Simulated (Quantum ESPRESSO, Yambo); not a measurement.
Planning a run of Yambo 5.3.0 on ZrS2 (1T monolayer). The input:

```
HF_and_locXC
gw0
dyson
cohsex
em1s
rim_cut
rim_w
RandQpts= 3000000
RandGvec= 100 RL
CUTGeo= "slab z"
RandGvecW= 9 RL
EXXRLvcs= 58 Ry
VXCRLvcs= 232 Ry
Chimod= "HARTREE"
% BndsRnXs
 1 | 320 |
%
NGsBlkXs= 10.5 Ry
% LongDrXs
 1 | 1 | 0 |
%
% GbndRnge
 1 | 320 |
%
DysSolver= "n"
ExtendOut
% QPkrange
 1 | 1 | 21 | 28 |
 4 | 4 | 21 | 28 |
%
```

```sh
OMP_NUM_THREADS=1 mpirun -n 8 yambo -F gw6.in -J gw6 -C gw6 > gw6.log
```

The stored states that it reads are on a 6×6×1 mesh. The cell holds 3 atoms: 1 Zr and 2 S. Its edges and angles: a = 3.686 Å, b = 3.686 Å, c = 16.000 Å, α = 90.0°, β = 90.0°, γ = 120.0°. Vacuum lies along c.

Q: Estimate wall time and host memory on 8 MPI ranks of Arm Neoverse V1, shared host.

It took 6.3 min; on shared hardware allow 3.2 min to 13 min. Peak host memory was 11 GiB.

The screening grows as filled bands × empty bands × pairs of k points, times the square of the screening basis for the matrix.

[Paths, hosts, dates, memory and timing lines, banners, echoed tables and standing remarks are left out of the program output.]

[Logs are printed without paths, hosts, clocks, repeated set-up lines and the standing remarks that a program may print on its own settings, such as how far it seeks lower states.]

[Runs of the session that timed out or met a known fault of the program may be left out.]

[Hosts, paths, dates, database ids (printed as entryN), source tags and the programs' standing remarks are cut or masked in the printed files.]

[This study's Quantum ESPRESSO runs used version 7.5.]
